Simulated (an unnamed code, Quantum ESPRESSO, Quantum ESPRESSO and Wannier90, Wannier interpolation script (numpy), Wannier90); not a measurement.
## 1T TaSSe monolayer: spin Hall conductivity from Wannier functions

Wanted: a Wannier model of 1T TaSSe monolayer with spin–orbit coupling and its spin Hall conductivity.

Calculated with Quantum ESPRESSO and Wannier90; PBE, plane waves, spinors with spin–orbit coupling; Wannier interpolation.

This is a report of a sequence of runs, with most program output left out.

### Step 1. Starting point

The cell holds 3 atoms: 1 Ta, 1 S and 1 Se. Cell: a = 3.876 Å, b = 3.876 Å, c = 16.250 Å, α = 90.0°, β = 90.0°, γ = 120.0°. own sheet built from covalent radii, 13 A of vacuum; start for a relaxation. Vacuum lies along c.

As a file:

```cif
data_structure
_symmetry_space_group_name_H-M 'P 1'
_symmetry_Int_Tables_number 1
_cell_length_a 3.8759
_cell_length_b 3.8759
_cell_length_c 16.2500
_cell_angle_alpha 90.000
_cell_angle_beta 90.000
_cell_angle_gamma 120.000
_cell_volume 211.41
loop_
_atom_site_label
_atom_site_type_symbol
_atom_site_fract_x
_atom_site_fract_y
_atom_site_fract_z
_atom_site_occupancy
Ta1 Ta 0.00000 0.00000 0.50513 1
S2 S 0.33333 0.66667 0.59755 1
Se3 Se 0.66667 0.33333 0.39732 1
```

 

### Step 2. Coarse relaxation

The built sheet is only a guess, so atoms and in-plane cell are relaxed first, cheaply: no spin–orbit coupling and a coarse mesh. The height of the cell is held.

Contents of input.yaml:

```yaml
crystal:
  lattice:
    - [3.8759, 0.0, 0.0]
    - [-1.93795, 3.356628, 0.0]
    - [0.0, 0.0, 16.25]
  atoms:
    - { symbol: Ta, position: [0.0, 0.0, 0.50513127] }
    - { symbol: S, position: [0.33333333, 0.66666667, 0.59755154] }
    - { symbol: Se, position: [0.66666667, 0.33333333, 0.39731718] }
kpoints:
  mp_grid: { grid: [5, 5, 1] }
scf:
  occupations: { method: fermi_dirac, width: 0.05 }
  max_iter: 100
  lower_state_search: "off"
hamiltonian:
  xc: pbe
  pseudopotentials: { kind: paw, paw: { folder: soft_1 } }
relax:
  adjacent_minimum: "off"
  f_tol: 0.05
  max_steps: 40
  cell: { fix: [c, alpha, beta] }
```

Launch:

```bash
> dft run input.yaml --threads 4 --pin off --max-ram 10240MiB --backend cpu --events-out ev --progress --plain --runs-dir out
```

Run time: 5.1 s. Hardware: 4 threads of Arm Neoverse V2, shared host; peak memory 0.46 GiB.

The steps of the relaxation:

| step | energy less that of the first step (eV) | largest force component (eV/Å) | pressure (GPa) | volume (Å³) |
| --- | --- | --- | --- | --- |
| 1 | 0.0000 | 2.2442 | -6.52 | 211.41 |
| 2 | -0.8335 | 0.0768 | -2.88 | 200.88 |
| 3 | -1.2088 | 0.5796 | -0.57 | 181.35 |
| 4 | -1.2982 | 0.1967 | 0.24 | 163.94 |
| 5 | -1.3144 | 0.0127 | -0.05 | 169.13 |
| 6 | -1.3146 | 0.0011 | 0.00 | 168.59 |
| 7* | -1.3134 | 0.0017 | 0.00 | 168.59 |

Relaxation steps marked * repeat the geometry before them on a plane-wave basis chosen anew for their cell, so energy and pressure can jump there.

Forces are held to the 6 operations that the run works with; a distortion that breaks them can't arise in this run.

| cell as run | before | after | change |
| --- | --- | --- | --- |
| a (Å) | 3.876 | 3.461 | -10.7 % |
| b (Å) | 3.876 | 3.461 | -10.7 % |

The atoms that moved most (Å, along periodic axes as changes of fractional coordinates times the final cell, across vacuum about the mean position):

```
atom     dx     dy      dz  length
 Se3  0.000  0.000   0.062   0.062
  S2  0.000  0.000  -0.043   0.043
 Ta1  0.000  0.000  -0.020   0.020
```

Final coordinates:

```xyz
3
Lattice="3.4611 0.0000 0.0000 -1.7306 2.9974 0.0000 0.0000 0.0000 16.2500" Properties=species:S:1:pos:R:3
Ta    0.0000    0.0000    8.1887
S     0.0000    1.9983    9.6677
Se    1.7306    0.9991    6.5186
```

### Step 3. Relaxation

A finer mesh and a tighter force limit finish the relaxation; a new start also renews the basis for the changed cell.

input.yaml, the sections that differ from step 2:

```yaml
crystal:
  lattice:
    - [3.4611388277, 0.0, 0.0]
    - [-1.7305694138, 2.9974341508, 0.0]
    - [0.0, 0.0, 16.25]
  atoms:
    - { symbol: Ta, position: [0.0, 0.0, 0.5039215194] }
    - { symbol: S, position: [0.3333333333, 0.6666666667, 0.5949356619] }
    - { symbol: Se, position: [0.6666666667, 0.3333333333, 0.4011428088] }
kpoints:
  mp_grid: { grid: [8, 8, 1] }
relax:
  adjacent_minimum: "off"
  f_tol: 0.01
  max_steps: 60
  cell: { fix: [c, alpha, beta] }
# scf, hamiltonian: as in step 2
```

Elapsed: 4.1 s, on 4 threads; peak memory 0.43 GiB; 14 s of CPU time.

Step by step:

```csv
step,energy less that of the first step (eV),largest force component (eV/Å),pressure (GPa),volume (Å³)
1,0.0000,0.2494,-0.01,168.59
2,0.0031,0.3871,-0.34,165.38
3,-0.0045,0.0393,0.04,166.75
4,-0.0046,0.0046,-0.01,166.77
5*,-0.0045,0.0046,-0.01,166.77
```

Relaxation steps marked * repeat the geometry before them on a plane-wave basis chosen anew for their cell, so energy and pressure can jump there. Relaxation step 2 was tried and not accepted.

Forces are held to the 6 operations that the run works with; a distortion that breaks them can't arise in this run.

```csv
cell as run,before,after,change
a (Å),3.461,3.442,-0.5 %
b (Å),3.461,3.442,-0.5 %
```

The atoms that moved most (Å, along periodic axes as changes of fractional coordinates times the final cell, across vacuum about the mean position):

```
atom     dx     dy      dz  length
 Se3  0.000  0.000  -0.020   0.020
  S2  0.000  0.000   0.012   0.012
 Ta1  0.000  0.000   0.008   0.008
```

The relaxed structure:

```
Ta S Se
1.0
     3.44248    0.00000    0.00000
    -1.72124    2.98128    0.00000
     0.00000    0.00000   16.25000
Ta S Se
1 1 1
Direct
  0.00000 0.00000 0.50440
  0.33333 0.66667 0.59570
  0.66667 0.33333 0.39990
```

The relaxations use PAW potentials, the runs below norm-conserving ones.

### Step 4. Self-consistent run

Without spin–orbit coupling the spin Hall conductivity of a non-magnetic crystal vanishes, so the run uses two-component states. It also sets the energy scale for the windows of the Wannier step.

Contents of scf.in:

```
&control
  calculation = 'scf', prefix = 'w', outdir = './tmp', pseudo_dir = './pseudo'
/
&system
  ibrav = 0, nat = 3, ntyp = 3
  ecutwfc = 73
  occupations = 'smearing', smearing = 'fd', degauss = 0.003675
  nbnd = 49
  noncolin = .true., lspinorb = .true.
/
&electrons
  conv_thr = 1e-09, mixing_beta = 0.4, mixing_mode = 'plain', electron_maxstep = 100
/
CELL_PARAMETERS angstrom
 3.44248030 -0.00000000 0.00000000
 -1.72124015 2.98127539 -0.00000000
 0.00000000 -0.00000000 16.25000000
ATOMIC_SPECIES
 Ta 1.0 Ta.upf
 S 1.0 S.upf
 Se 1.0 Se.upf
ATOMIC_POSITIONS crystal
 Ta -0.00000000 0.00000000 0.50439720
 S 0.33333333 0.66666667 0.59570393
 Se 0.66666667 0.33333333 0.39989886
K_POINTS automatic
 7 7 1 0 0 0
```

Launch:

```bash
> OMP_NUM_THREADS=1 mpirun -n 4 pw.x -nk 4 -in scf.in > scf.out
```

Numbers from this step:

```
Fermi energy : 1.195 eV
```

The run, held to time reversal, converged; its Fermi energy lies at 1.19 eV on this program's zero.

### Step 5. Reference path

A path that lies mostly off the mesh serves as the test of the interpolation.

Contents of bands.in:

```
&control
  calculation = 'bands', prefix = 'w', outdir = './tmp', pseudo_dir = './pseudo', verbosity = 'low'
/
&system
  ibrav = 0, nat = 3, ntyp = 3
  ecutwfc = 73
  occupations = 'smearing', smearing = 'fd', degauss = 0.003675
  nbnd = 49
  noncolin = .true., lspinorb = .true.
/
&electrons
  conv_thr = 1e-09, mixing_beta = 0.4, mixing_mode = 'plain', electron_maxstep = 100, diago_full_acc = .true.
/
CELL_PARAMETERS angstrom
 3.44248030 -0.00000000 0.00000000
 -1.72124015 2.98127539 -0.00000000
 0.00000000 -0.00000000 16.25000000
ATOMIC_SPECIES
 Ta 1.0 Ta.upf
 S 1.0 S.upf
 Se 1.0 Se.upf
ATOMIC_POSITIONS crystal
 Ta -0.00000000 0.00000000 0.50439720
 S 0.33333333 0.66666667 0.59570393
 Se 0.66666667 0.33333333 0.39989886
K_POINTS crystal_b
4
 0.00000000 0.00000000 0.00000000 10
 0.50000000 -0.00000000 0.00000000 10
 0.33333333 0.33333333 -0.00000000 10
 0.00000000 0.00000000 0.00000000 10
```

Launch:

```bash
> OMP_NUM_THREADS=1 mpirun -n 4 pw.x -nk 4 -in bands.in > bands.out
```

### Step 6. States on the Wannier mesh

This interface needs every point of a uniform mesh, without symmetry, and many empty states for the outer window.

Contents of nscf.in:

```
&control
  calculation = 'nscf', prefix = 'w', outdir = './tmp', pseudo_dir = './pseudo', verbosity = 'low'
/
&system
  ibrav = 0, nat = 3, ntyp = 3
  ecutwfc = 73
  occupations = 'smearing', smearing = 'fd', degauss = 0.003675
  nbnd = 112
  noncolin = .true., lspinorb = .true.
  nosym = .true., noinv = .true.
/
&electrons
  conv_thr = 1e-09, mixing_beta = 0.4, mixing_mode = 'plain', electron_maxstep = 100, diago_full_acc = .true.
/
CELL_PARAMETERS angstrom
 3.44248030 -0.00000000 0.00000000
 -1.72124015 2.98127539 -0.00000000
 0.00000000 -0.00000000 16.25000000
ATOMIC_SPECIES
 Ta 1.0 Ta.upf
 S 1.0 S.upf
 Se 1.0 Se.upf
ATOMIC_POSITIONS crystal
 Ta -0.00000000 0.00000000 0.50439720
 S 0.33333333 0.66666667 0.59570393
 Se 0.66666667 0.33333333 0.39989886
K_POINTS crystal
25
 0.0000000000 0.0000000000 0.0000000000 0.04000000
 0.0000000000 0.2000000000 0.0000000000 0.04000000
 0.0000000000 0.4000000000 0.0000000000 0.04000000
 ... (the rest of the uniform mesh)
```

Launch:

```bash
> OMP_NUM_THREADS=1 mpirun -n 4 pw.x -nk 4 -in nscf.in > nscf.out
```

### Step 7. Overlaps, projections and spin matrices

Overlaps between neighbouring points give spreads and the position operator; the spin matrices serve the spin current.

Contents of pw2wan.in:

```
&inputpp
  outdir = './tmp', prefix = 'w', seedname = 'w'
  write_mmn = .true., write_amn = .true., write_spn = .true., spn_formatted = .true.
/
```

Launch:

```bash
> OMP_NUM_THREADS=1 mpirun -n 4 pw2wannier90.x -in pw2wan.in > pw2wannier90.out
```

### Step 8. Wannier90

The subspace is chosen for smoothness across the zone with the frozen states kept; with no localisation steps the functions are the projections of the trial orbitals on that subspace.

Contents of w.win:

```
num_wann = 28
num_bands = 94
exclude_bands = 1-18
dis_win_max = 21.74
dis_froz_max = 4.19
dis_num_iter = 100
dis_conv_tol = 1e-7
dis_mix_ratio = 0.8
num_iter = 0
conv_tol = 1e-6
conv_window = 4
num_print_cycles = 50
guiding_centres = true
spinors = true
spn_formatted = true
write_u_matrices = true
begin projections
f=-0.000000,0.000000,0.504397:s;d
f=0.333333,0.666667,0.595704:s;p
f=0.666667,0.333333,0.399899:s;p
end projections
begin unit_cell_cart
ang
 3.44248030 -0.00000000 0.00000000
 -1.72124015 2.98127539 -0.00000000
 0.00000000 -0.00000000 16.25000000
end unit_cell_cart
begin atoms_frac
Ta -0.00000000 0.00000000 0.50439720
S 0.33333333 0.66666667 0.59570393
Se 0.66666667 0.33333333 0.39989886
end atoms_frac
mp_grid = 5 5 1
begin kpoints
 0.0000000000 0.0000000000 0.0000000000
 0.0000000000 0.2000000000 0.0000000000
 0.0000000000 0.4000000000 0.0000000000
 ... (the rest of the uniform mesh)
end kpoints
```

Launch:

```bash
> OMP_NUM_THREADS=1 mpirun -n 4 wannier90.x w > wannier90.out
```

Wannier90's subspace iteration was stopped at its cap, which is common practice; the check of the interpolation is the first test of the model.

Numbers from this step:

```yaml
gauge_invariant_spread: 32.54 Å²
diagonal_spread: 0.08059 Å²
off_diagonal_spread: 14.04 Å²
total_spread: 46.66 Å²
```

### Step 9. Check of the interpolation

Before any sum the model is held against the path.

Contents of w.win:

```
(the same file with)
geninterp = true
```

Launch:

```bash
> OMP_NUM_THREADS=1 postw90.x w > geninterp.out
```

Wannier model against the run's bands. The electronic bands at the labelled points (eV, zero at the Fermi level; # counts the bands kept):

```csv
point,#9,#10,#11,#12,#13,#14,#15,#16
Γ,-0.51,-0.51,-0.26,-0.26,0.01,0.01,0.14,0.14
halfway,-2.18,-2.08,-1.66,-1.61,-0.50,-0.47,1.39,1.47
M,-2.72,-2.72,-1.66,-1.66,-1.06,-1.06,2.12,2.12
halfway,-3.35,-3.26,-2.82,-2.77,0.09,0.11,1.93,1.97
K,-3.49,-3.42,-3.40,-3.33,1.26,1.29,1.36,1.40
halfway,-2.82,-2.72,-2.01,-1.92,0.16,0.27,0.73,0.89
Γ,-0.51,-0.51,-0.26,-0.26,0.01,0.01,0.14,0.14
```

The same for DFT:

```csv
point,#9,#10,#11,#12,#13,#14,#15,#16
Γ,-0.51,-0.51,-0.26,-0.26,0.01,0.01,0.14,0.14
M,-2.81,-2.81,-1.68,-1.68,-1.04,-1.04,2.18,2.18
K,-3.48,-3.43,-3.39,-3.34,1.22,1.25,1.31,1.40
Γ,-0.51,-0.51,-0.26,-0.26,0.01,0.01,0.14,0.14
```

This step gave:

```yaml
miss_along_the_path_near_the_fermi_energy_r_m_s: 0.0126 eV
miss_along_the_path_near_the_fermi_energy_largest: 0.0404 eV
```

### Step 10. Berry-phase sums

Now the model is summed over the zone. Several meshes show the convergence; the finer ones use the symmetry of the state to skip equivalent points.

A script takes Wannier90's subspace and gauge as they are, with no iterations of its own, and reads the exact spin matrices. Pairs of states closer than 0.02 eV are damped in the spin and orbital sums (the key broadening serves the optics alone). Meshes are rounded to multiples of the Wannier mesh, and the results are averaged over the point group, which imposes its zeros and equalities. The cell holds 16.2 Å along the normal, vacuum included. Logs give S/cm of that cell; tables and results give the sheet's conductance, and components with a current or field along the normal have no meaning.

Contents of berry.in:

```
seed = w
model = wannier90
reduce_mesh = true
fermi_energy = 1.19464
temperature = 100
threads = 4
electrons = 17
meshes = 55 55 1  115 115 1  175 175 1
outer_window = -13.65 21.74
frozen_window = -13.65 4.19
broadening = 0.1
plane = -0.5 -0.5 -0.0  1 0 0  0 1 0
plane_points = 61
node_window = 0.2
node_mesh = 14
```

Launch:

```bash
> python berry.py berry.in
```

Elapsed: 5.7 s, on 4 threads; peak memory 0.19 GiB.

The model follows the run's bands within 1.5 eV of the Fermi energy to 13 meV r.m.s. and 40 meV at worst, inside the 50 and 400 meV that were set as limits.

On the meshes from coarse to fine the spin Hall component z:xy at 100 K reads 0.094, 0.058 and 0.062 (hbar/e) e²/h. The value is small, and the last step changes it by about 0.004.

T = 100 K, mesh [175, 175, 1]. Table of spin Hall conductivity, z:xy by shift of the Fermi energy, zero at the neutral filling:

shift of the Fermi energy (eV), spin Hall conductivity, z:xy ((hbar/e) e²/h) and a bar from the least value:
```
    -1.50       0.39 #########################
    -1.40       0.40 #########################
    -1.35       0.41 #########################
    -1.25       0.41 #########################
    -1.20       0.41 #########################
    -1.10       0.40 #########################
    -1.00       0.52 ##########################
    -0.95       0.61 ############################
    -0.85       0.74 #############################
    -0.75       0.78 ##############################
    -0.70       0.75 ##############################
    -0.60       0.69 #############################
    -0.55       0.67 #############################
    -0.45       0.58 ###########################
    -0.35       0.40 #########################
    -0.30       0.38 #########################
    -0.20       0.34 ########################
    -0.10       0.23 #######################
    -0.05       0.15 ######################
     0.00       0.06 ####################
     0.05      -0.12 ##################
     0.10      -0.30 ################
     0.20      -0.15 ##################
     0.30       0.02 ####################
     0.35       0.03 ####################
     0.45       0.03 ####################
     0.55      -0.17 #################
     0.60      -0.29 ################
     0.70      -0.42 ##############
     0.75      -0.53 ############
     0.85      -0.93 #######
     0.95      -1.21 ###
     1.00      -1.36 #
     1.10      -1.46 
     1.20      -1.33 ##
     1.25      -1.07 #####
     1.35      -0.56 ############
     1.40      -0.81 #########
     1.50      -0.77 #########
```

The orbital current is built from atom-centred L of all projected shells; its size, and at times its sign, hang on that choice and on the model.

T = 100 K, mesh [175, 175, 1]. Orbital Hall conductivity, z:xy against shift of the Fermi energy, zero at the neutral filling:

| shift of the Fermi energy (eV) | orbital Hall conductivity, z:xy ((hbar/e) e²/h) |
| --- | --- |
| -1.50 | -0.231 |
| -1.40 | -0.639 |
| -1.35 | -0.76 |
| -1.25 | -0.915 |
| -1.20 | -0.97 |
| -1.10 | -1.05 |
| -1.00 | -0.865 |
| -0.95 | -0.631 |
| -0.85 | -0.261 |
| -0.75 | -0.022 |
| -0.70 | 0.055 |
| -0.60 | 0.134 |
| -0.55 | 0.137 |
| -0.45 | 0.129 |
| -0.35 | 0.115 |
| -0.30 | 0.095 |
| -0.20 | 0.104 |
| -0.10 | 0.104 |
| -0.05 | 0.094 |
| 0.00 | 0.09 |
| 0.05 | 0.122 |
| 0.10 | 0.197 |
| 0.20 | 0.492 |
| 0.30 | 0.018 |
| 0.35 | -0.331 |
| 0.45 | -1.03 |
| 0.55 | -1.71 |
| 0.60 | -2.03 |
| 0.70 | -2.71 |
| 0.75 | -3.02 |
| 0.85 | -3.32 |
| 0.95 | -3.80 |
| 1.00 | -3.90 |
| 1.10 | -3.44 |
| 1.20 | -2.80 |
| 1.25 | -2.81 |
| 1.35 | -3.08 |
| 1.40 | -2.13 |
| 1.50 | -0.417 |

Sign(Ω) log10(1 + |Ω|/Å²), Ω along z of the filled states over k along [1.0, 0.0, 0.0] and k along [0.0, 1.0, 0.0].

Values, 12 rows by 16 columns, each cell a mean:
```
 0.03 -0.10 -0.11  0.12  0.21  0.04 -0.18 -0.07  0.07  0.16  0.02 -0.12 -0.10 -0.05  0.15  0.12
 0.15  0.06 -0.05 -0.26  0.15  0.22 -0.29 -0.06  0.06  0.17  0.02 -0.08 -0.02 -0.01 -0.04  0.11
-0.10  0.25  0.14 -0.03 -0.39  0.28 -0.26 -0.12  0.07  0.27  0.02 -0.13 -0.05  0.01 -0.01 -0.09
-0.17 -0.29 -0.06  0.28  0.06 -0.03  0.31 -0.14  0.20  0.42 -0.35 -0.26 -0.15 -0.07 -0.06 -0.09
 0.10  0.19  0.03 -0.15 -0.24 -0.38  0.27  0.41 -0.18 -0.34 -0.32  0.15  0.20  0.11  0.15  0.15
 0.10  0.08  0.11  0.22  0.11 -0.40 -0.42  0.18 -0.36 -0.39  0.18  0.27  0.11  0.07  0.09  0.10
-0.10 -0.09 -0.07 -0.11 -0.27 -0.18  0.39  0.36 -0.18  0.42  0.40 -0.11 -0.22 -0.11 -0.08 -0.10
-0.15 -0.15 -0.11 -0.20 -0.15  0.32  0.34  0.18 -0.41 -0.27  0.38  0.24  0.15 -0.03 -0.19 -0.10
 0.09  0.06  0.07  0.15  0.26  0.35 -0.42 -0.20  0.14 -0.31  0.03 -0.06 -0.28  0.06  0.29  0.17
 0.09  0.01 -0.01  0.05  0.13 -0.02 -0.27 -0.07  0.12  0.26 -0.28  0.39  0.03 -0.14 -0.25  0.10
-0.11  0.04  0.01  0.02  0.08 -0.02 -0.17 -0.06  0.06  0.29 -0.22 -0.15  0.26  0.05 -0.06 -0.15
-0.12 -0.15  0.05  0.10  0.12 -0.02 -0.16 -0.07  0.07  0.18 -0.04 -0.21 -0.12  0.11  0.10 -0.03
```
Columns: k along [1.0, 0.0, 0.0] from -0.5 to 0.5; rows upwards: k along [0.0, 1.0, 0.0] from -0.5 to 0.5.

### Step 11. What came out

```yaml
spin_hall_conductivity_z_xy_spin_current_field_at_100_k: 0.062 (hbar/e) e²/h
orbital_hall_conductivity_z_xy_at_100_k_atom_centred_l_of_all_projected_shells: 0.09 (hbar/e) e²/h
wannier_functions: 28, miss along the path 13 meV r.m.s. near the Fermi energy
```

**Reading.** The spin Hall conductivity z:xy is 0.062 (hbar/e) e²/h. The largest component of the tensor is another one, x:xx with 0.74 on the last mesh and 0.720 on the one before. In doubt: the spin Hall value (on the coarsest mesh the averaging over the point group removed a part that isn't small against it; on a common mesh the model from a second program gives -0.148 against 0.0621 for one component). The curvature on the map reaches about 11 Å². Only the intrinsic part is computed; wherever there are carriers, scattering adds side-jump and skew parts of either sign.

[Logs and program files are shortened in this print: banners, set-up blocks, solver, clock and traceback lines can be left out without a mark of their own.]

[Logs are printed without paths, hosts, clocks, repeated set-up lines and the standing remarks that a program may print on its own settings, such as how far it seeks lower states.]

[Hosts, paths, dates, database ids (printed as entryN), source tags and the programs' standing remarks are cut or masked in the printed files.]

[Where a cell is said to come from a database of computed structures, the database is the Materials Project.]

[Lattice constants of own cells that a recipe calls measured were typed without a cited source.]

[This study's Quantum ESPRESSO runs used version 7.5.]
